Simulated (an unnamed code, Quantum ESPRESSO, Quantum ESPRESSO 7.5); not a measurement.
## Ballistic transmission: 1 layers of LiF(001) between Al(100) leads

Aim: the zero-bias transmission with pwcond for this junction: 1 layers of LiF(001) between Al(100) leads.

Program: Quantum ESPRESSO 7.5. Level of theory: plane-wave DFT, PBEsol, GBRV ultrasoft pseudopotentials (cross-check by the unnamed code with PAW datasets). Results are calculated unless marked as measured.

### Step 1. The starting structure

The cell holds 15 atoms: 13 Al, 1 F and 1 Li. Its edges and angles: a = 2.857 Å, b = 2.857 Å, c = 28.840 Å, α = 90.0°, β = 90.0°, γ = 90.0°. It derives from LiF. Regions: left lead, 6 atoms (6 Al); channel, 3 atoms (1 F, 1 Li and 1 Al); right lead, 6 atoms (6 Al). The structure is stacked along c, and the current runs across the ab planes.

This run has no spin polarisation although its electron count is odd. A spin-polarised state was not tried and may lie lower.

### Step 2. Ground state

One periodic cell holds a stretch of lead, the junction and more lead; the atoms stay as built.

File scf.in:

```
&control
  prefix = 'scf'
  outdir = './out'
  pseudo_dir = './pseudo'
  calculation = 'scf'
  tprnfor = .true.
/
&system
  ibrav = 0
  nat = 15
  ntyp = 3
  ecutwfc = 40
  ecutrho = 200
  occupations = 'smearing'
  smearing = 'mv'
  degauss = 0.01
/
&electrons
  conv_thr = 1e-07
  mixing_beta = 0.25
  electron_maxstep = 120
  mixing_mode = 'local-TF'
/
ATOMIC_SPECIES
  Al  26.9815  al_pbesol_v1.uspp.F.UPF
  F   18.9984  f_pbesol_v1.4.uspp.F.UPF
  Li  6.9400  li_pbesol_v1.4.uspp.F.UPF
CELL_PARAMETERS angstrom
  2.85671139599365 0.00000000000000 0.00000000000000
  0.00000000000000 2.85671139599365 0.00000000000000
  0.00000000000000 0.00000000000000 28.84000000000000
ATOMIC_POSITIONS crystal
  Al  0.000000000000 0.000000000000 0.000000000000
  Al  0.500000000000 0.500000000000 0.070041608877
  Al  0.000000000000 0.000000000000 0.140083217753
  Al  0.500000000000 0.500000000000 0.210124826630
  Al  0.000000000000 0.000000000000 0.280166435506
  Al  0.500000000000 0.500000000000 0.350208044383
  F   0.500000000000 0.500000000000 0.429958391123
  Li  0.000000000000 0.000000000000 0.429958391123
  Al  0.500000000000 0.500000000000 0.509708737864
  Al  0.000000000000 0.000000000000 0.579750346741
  Al  0.500000000000 0.500000000000 0.649791955617
  Al  0.000000000000 0.000000000000 0.719833564494
  Al  0.500000000000 0.500000000000 0.789875173370
  Al  0.000000000000 0.000000000000 0.859916782247
  Al  0.500000000000 0.500000000000 0.929958391123
K_POINTS automatic
  8 8 1 0 0 0
```

Started as:

```bash
> OMP_NUM_THREADS=1 mpirun -n 2 pw.x -nk 2 -in scf.in > scf.out
```

What it wrote:

```text
Program PWSCF v.7.5 starts
[citation notice left out]

     Parallel version (MPI & OpenMP), running on       2 processor cores
     Number of MPI processes:                 2
     Threads/MPI process:                     1

     MPI processes distributed on     1 nodes
[...]
Current dimensions of program PWSCF are:
     Max number of different atomic species (ntypx) = 10
     Max number of k-points (npk) =  40000
     Max angular momentum in pseudopotentials (lmaxx) =  4
     Message from routine setup:
     using ibrav=0 with symmetry is DISCOURAGED, use correct ibrav instead

     K-points division:     npool     =       2
     Subspace diagonalization in iterative solution of the eigenvalue problem:
     a serial algorithm will be used

     G-vector sticks info
     --------------------
     sticks:   dense  smooth     PW     G-vecs:    dense   smooth      PW
     Sum         465     373    121                75709    54303    9803

     Using Slab Decomposition

     bravais-lattice index     =            0
     lattice parameter (alat)  =       5.3984  a.u.
     unit-cell volume          =    1588.2709 (a.u.)^3
     number of atoms/cell      =           15
     number of atomic types    =            3
     number of electrons       =        49.00
     number of Kohn-Sham states=           30
     kinetic-energy cutoff     =      40.0000  Ry
     charge density cutoff     =     200.0000  Ry
     scf convergence threshold =      1.0E-07
     mixing beta               =       0.2500
     number of iterations used =            8  local-TF  mixing
     Exchange-correlation= SLA  PW   PSX  PSC
                           (   1   4  10   8   0   0   0)

     celldm(1)=   5.398402  celldm(2)=   0.000000  celldm(3)=   0.000000
     celldm(4)=   0.000000  celldm(5)=   0.000000  celldm(6)=   0.000000

     crystal axes: (cart. coord. in units of alat)
               a(1) = (   1.000000   0.000000   0.000000 )
               a(2) = (   0.000000   1.000000   0.000000 )
               a(3) = (   0.000000   0.000000  10.095525 )

     reciprocal axes: (cart. coord. in units 2 pi/alat)
               b(1) = (  1.000000  0.000000  0.000000 )
               b(2) = (  0.000000  1.000000  0.000000 )
               b(3) = (  0.000000  0.000000  0.099054 )

     PseudoPot. # 1 for Al read from file:
     ./pseudo/al_pbesol_v1.uspp.F.UPF
     Pseudo is Ultrasoft + core correction, Zval =  3.0
     Generated by new atomic code, or converted to UPF format
     Using radial grid of  893 points,  3 beta functions with:
                l(1) =   0
                l(2) =   1
                l(3) =   2
     Q(r) pseudized with  8 coefficients,  rinner =    0.900   0.900   0.900
                                                       0.900   0.900

     PseudoPot. # 2 for F  read from file:
     ./pseudo/f_pbesol_v1.4.uspp.F.UPF
     Pseudo is Ultrasoft, Zval =  7.0
     Generated by new atomic code, or converted to UPF format
     Using radial grid of  799 points,  4 beta functions with:
                l(1) =   0
                l(2) =   0
                l(3) =   1
                l(4) =   1
     Q(r) pseudized with  8 coefficients,  rinner =    0.950   0.950   0.950

     PseudoPot. # 3 for Li read from file:
     ./pseudo/li_pbesol_v1.4.uspp.F.UPF
     Pseudo is Ultrasoft, Zval =  3.0
     Generated by new atomic code, or converted to UPF format
     Using radial grid of  751 points,  5 beta functions with:
                l(1) =   0
                l(2) =   0
                l(3) =   0
                l(4) =   1
                l(5) =   1
     Q(r) pseudized with 10 coefficients,  rinner =    1.150   1.150   1.150

     atomic species   valence    mass     pseudopotential
     Al                3.00    26.98150     Al( 1.00)
     F                 7.00    18.99840     F ( 1.00)
     Li                3.00     6.94000     Li( 1.00)

      8 Sym. Ops. (no inversion) found

   Cartesian axes

     site n.     atom                  positions (alat units)
         1        Al     tau(   1) = (   0.0000000   0.0000000   0.0000000  )
         2        Al     tau(   2) = (   0.5000000   0.5000000   0.7071068  )
         3        Al     tau(   3) = (   0.0000000   0.0000000   1.4142136  )
         4        Al     tau(   4) = (   0.5000000   0.5000000   2.1213203  )
         5        Al     tau(   5) = (   0.0000000   0.0000000   2.8284271  )
         6        Al     tau(   6) = (   0.5000000   0.5000000   3.5355339  )
         7        F      tau(   7) = (   0.5000000   0.5000000   4.3406555  )
         8        Li     tau(   8) = (   0.0000000   0.0000000   4.3406555  )
         9        Al     tau(   9) = (   0.5000000   0.5000000   5.1457771  )
        10        Al     tau(  10) = (   0.0000000   0.0000000   5.8528839  )
        11        Al     tau(  11) = (   0.5000000   0.5000000   6.5599906  )
        12        Al     tau(  12) = (   0.0000000   0.0000000   7.2670974  )
        13        Al     tau(  13) = (   0.5000000   0.5000000   7.9742042  )
        14        Al     tau(  14) = (   0.0000000   0.0000000   8.6813110  )
        15        Al     tau(  15) = (   0.5000000   0.5000000   9.3884178  )

     number of k points=    15  Marzari-Vanderbilt smearing, width (Ry)=  0.0100
                       cart. coord. in units 2pi/alat
        k(    1) = (   0.0000000   0.0000000   0.0000000), wk =   0.0312500
        k(    2) = (   0.0000000   0.1250000   0.0000000), wk =   0.1250000
        k(    3) = (   0.0000000   0.2500000   0.0000000), wk =   0.1250000
        k(    4) = (   0.0000000   0.3750000   0.0000000), wk =   0.1250000
        k(    5) = (   0.0000000  -0.5000000   0.0000000), wk =   0.0625000
        k(    6) = (   0.1250000   0.1250000   0.0000000), wk =   0.1250000
        k(    7) = (   0.1250000   0.2500000   0.0000000), wk =   0.2500000
        k(    8) = (   0.1250000   0.3750000   0.0000000), wk =   0.2500000
        k(    9) = (   0.1250000  -0.5000000   0.0000000), wk =   0.1250000
        k(   10) = (   0.2500000   0.2500000   0.0000000), wk =   0.1250000
[...]
k(   15) = (  -0.5000000  -0.5000000   0.0000000), wk =   0.0312500

     Dense  grid:    75709 G-vectors     FFT dimensions: (  25,  25, 250)

     Smooth grid:    54303 G-vectors     FFT dimensions: (  24,  24, 225)

     Estimated max dynamical RAM per process >     147.55 MB

     Estimated total dynamical RAM >     276.61 MB

     Initial potential from superposition of free atoms

     starting charge      48.5186, renormalised to      49.0000
[...]
negative rho (up, down):  8.040E-05 0.000E+00

[...]
total energy              =    -149.62339400 Ry
     estimated scf accuracy    <       4.21397911 Ry

     iteration #  7     ecut=    40.00 Ry     beta= 0.25
[...]
total energy              =    -149.66805134 Ry
     estimated scf accuracy    <       0.13847113 Ry

     iteration #  8     ecut=    40.00 Ry     beta= 0.25
[...]
total energy              =    -149.67820014 Ry
     estimated scf accuracy    <       0.45319535 Ry

     iteration #  9     ecut=    40.00 Ry     beta= 0.25
[...]
negative rho (up, down):  4.275E-04 0.000E+00

[...]
total energy              =    -149.67638457 Ry
     estimated scf accuracy    <       0.11135162 Ry

     iteration # 10     ecut=    40.00 Ry     beta= 0.25
[...]
total energy              =    -149.67715600 Ry
     estimated scf accuracy    <       0.04840685 Ry

     iteration # 11     ecut=    40.00 Ry     beta= 0.25
[...]
total energy              =    -149.67785073 Ry
     estimated scf accuracy    <       0.00323863 Ry

     iteration # 12     ecut=    40.00 Ry     beta= 0.25
[...]
total energy              =    -149.67764953 Ry
     estimated scf accuracy    <       0.01944176 Ry

     iteration # 13     ecut=    40.00 Ry     beta= 0.25
[...]
total energy              =    -149.67797776 Ry
     estimated scf accuracy    <       0.00214217 Ry

     iteration # 14     ecut=    40.00 Ry     beta= 0.25
[...]
total energy              =    -149.67790687 Ry
     estimated scf accuracy    <       0.00235076 Ry

[...]
iteration # 18     ecut=    40.00 Ry     beta= 0.25
[...]
total energy              =    -149.67796761 Ry
     estimated scf accuracy    <       0.00005205 Ry

     iteration # 19     ecut=    40.00 Ry     beta= 0.25
[...]
total energy              =    -149.67796747 Ry
     estimated scf accuracy    <       0.00002074 Ry

     iteration # 20     ecut=    40.00 Ry     beta= 0.25
[...]
total energy              =    -149.67796769 Ry
     estimated scf accuracy    <       0.00000243 Ry

     iteration # 21     ecut=    40.00 Ry     beta= 0.25
[...]
total energy              =    -149.67796782 Ry
     estimated scf accuracy    <       0.00000022 Ry

     iteration # 22     ecut=    40.00 Ry     beta= 0.25
[...]
total energy              =    -149.67796787 Ry
     estimated scf accuracy    <       0.00000121 Ry

     iteration # 23     ecut=    40.00 Ry     beta= 0.25
[...]
total energy              =    -149.67796785 Ry
     estimated scf accuracy    <       0.00000041 Ry

     iteration # 24     ecut=    40.00 Ry     beta= 0.25
[...]
total energy              =    -149.67796786 Ry
     estimated scf accuracy    <       0.00000010 Ry

     iteration # 25     ecut=    40.00 Ry     beta= 0.25
[...]
End of self-consistent calculation

          k = 0.0000 0.0000 0.0000 (  6853 PWs)   bands (ev):

   -38.5969 -18.1773  -3.5314  -3.3853  -3.1146  -2.8586  -2.3454  -2.1083
    -1.2229  -1.1638  -0.0106   0.3687   0.8784   0.8784   1.6324   2.2242
     3.6462   4.4501   5.6755   6.9209   8.5747   9.5658  11.4166  12.3674
    12.9433  13.0991  13.1881  13.1883  13.3258  13.3268

          k = 0.0000 0.1250 0.0000 (  6841 PWs)   bands (ev):

   -38.5937 -18.1592  -3.2482  -3.1037  -2.8326  -2.5875  -2.0661  -1.8659
    -1.0066  -0.8911   0.2242   0.5041   0.7761   0.9180   1.8768   2.5140
     3.8928   4.7372   5.8882   7.1870   8.7924   9.7110   9.7424   9.8687
    10.1742  10.3912  10.7664  11.2607  11.6591  11.8555

          k = 0.0000 0.2500 0.0000 (  6809 PWs)   bands (ev):

   -38.5860 -18.1152  -2.4018  -2.2653  -1.9902  -1.8056  -1.2371  -1.1962
    -0.3557  -0.1819   0.1919   0.9433   1.0155   1.5157   2.6145   3.3437
     4.6254   5.5456   6.3431   6.4017   6.6173   6.7352   7.0932   7.4596
     7.9737   8.0419   8.5802   9.2290   9.5685  10.0105

          k = 0.0000 0.3750 0.0000 (  6781 PWs)   bands (ev):

   -38.5783 -18.0705  -1.0033  -1.0021  -0.7467  -0.6504  -0.4428  -0.1114
     0.2114   0.8351   1.1156   1.3622   2.1882   2.8658   3.3943   3.5459
     3.7945   3.7972   4.2192   4.5476   4.7104   5.0720   5.6827   5.8843
     6.3997   6.8541   7.2132   7.6048   8.0859   8.9268

          k = 0.0000-0.5000 0.0000 (  6778 PWs)   bands (ev):

   -38.5751 -18.0517  -0.6654  -0.6053   0.9384   0.9430   1.1004   1.1103
     1.1579   1.3368   1.3650   1.6957   1.7389   2.0624   2.1473   2.6431
     2.6503   3.2051   3.3337   3.9340   4.1283   4.6963   4.8272   5.5670
     5.7911   6.4584   6.6778   7.4929   7.8003   8.4907

          k = 0.1250 0.1250 0.0000 (  6825 PWs)   bands (ev):

   -38.5906 -18.1390  -2.9656  -2.8230  -2.5511  -2.3201  -1.7876  -1.6318
    -0.7904  -0.6210   0.4621   0.5991   0.6211   1.0351   2.1228   2.8006
     4.1402   5.0241   6.1045   7.4552   9.0243   9.4056   9.5533   9.7874
    10.0376  10.1050  10.4858  10.8838  10.9735  11.0415

[...]
the Fermi energy is     7.5393 ev

!    total energy              =    -149.67796787 Ry
     estimated scf accuracy    <          1.4E-09 Ry
     smearing contrib. (-TS)   =       0.00027614 Ry
     internal energy E=F+TS    =    -149.67824401 Ry

     The total energy is F=E-TS. E is the sum of the following terms:
     one-electron contribution =    -135.30244866 Ry
     hartree contribution      =      90.94596126 Ry
     xc contribution           =     -67.81977333 Ry
     ewald contribution        =     -37.50198328 Ry

     convergence has been achieved in  25 iterations

     Forces acting on atoms (cartesian axes, Ry/au):

     atom    1 type  1   force =     0.00000000    0.00000000    0.00363203
     atom    2 type  1   force =     0.00000000    0.00000000   -0.00199033
     atom    3 type  1   force =     0.00000000    0.00000000   -0.00329622
     atom    4 type  1   force =     0.00000000    0.00000000    0.00608842
     atom    5 type  1   force =     0.00000000    0.00000000   -0.00780239
     atom    6 type  1   force =     0.00000000    0.00000000   -0.01966299
     atom    7 type  2   force =     0.00000000    0.00000000   -0.00000131
     atom    8 type  3   force =     0.00000000    0.00000000    0.00000132
     atom    9 type  1   force =     0.00000000    0.00000000    0.01966137
     atom   10 type  1   force =     0.00000000    0.00000000    0.00780382
     atom   11 type  1   force =     0.00000000    0.00000000   -0.00608993
     atom   12 type  1   force =     0.00000000    0.00000000    0.00329872
     atom   13 type  1   force =     0.00000000    0.00000000    0.00198829
     atom   14 type  1   force =     0.00000000    0.00000000   -0.00363029
     atom   15 type  1   force =     0.00000000    0.00000000   -0.00000051

     Total force =     0.032018     Total SCF correction =     0.000051

[...]
=------------------------------------------------------------------------------=
   JOB DONE.
=------------------------------------------------------------------------------=
```

The job ended after 2.6 min (2 MPI ranks of Arm Neoverse N1, shared host; peak memory 0.32 GiB).

Numbers from this step:

- free energy: -2036.4725 eV
- Fermi energy: 7.539 eV

The program's own clock; routines nest. Time by routine:

```
     routine  wall time (s)  calls
       PWSCF          152.6      1
   electrons          146.9      1
     c_bands          115.7     25
     cegterg          99.73    200
       h_psi          79.19    702
        fftw          67.46  34396
    vloc_psi          61.44    702
    sum_band             21     25
      calbec          12.83    934
  add_vuspsi           8.82    702
       s_psi           8.76    702
h_psi:calbec           8.73    702
     mix_rho           5.14     25
    init_run           4.31      1
```

The run needed 25 iterations to bring the estimated error under 1e-07 Ry; the largest force on any atom, held or free, is 0.51 eV/Å.

[end of part 1 of 4]

[Logs are printed without paths, hosts, clocks, repeated set-up lines and the standing remarks that a program may print on its own settings, such as how far it seeks lower states.]

[Hosts, paths, dates, database ids (printed as entryN), source tags and the programs' standing remarks are cut or masked in the printed files.]

[Maps of the electrostatic potential energy from the unnamed code leave out the sawtooth potential of an applied field or a dipole correction, so their vacuum need not be flat; planar profiles and work functions include it.]
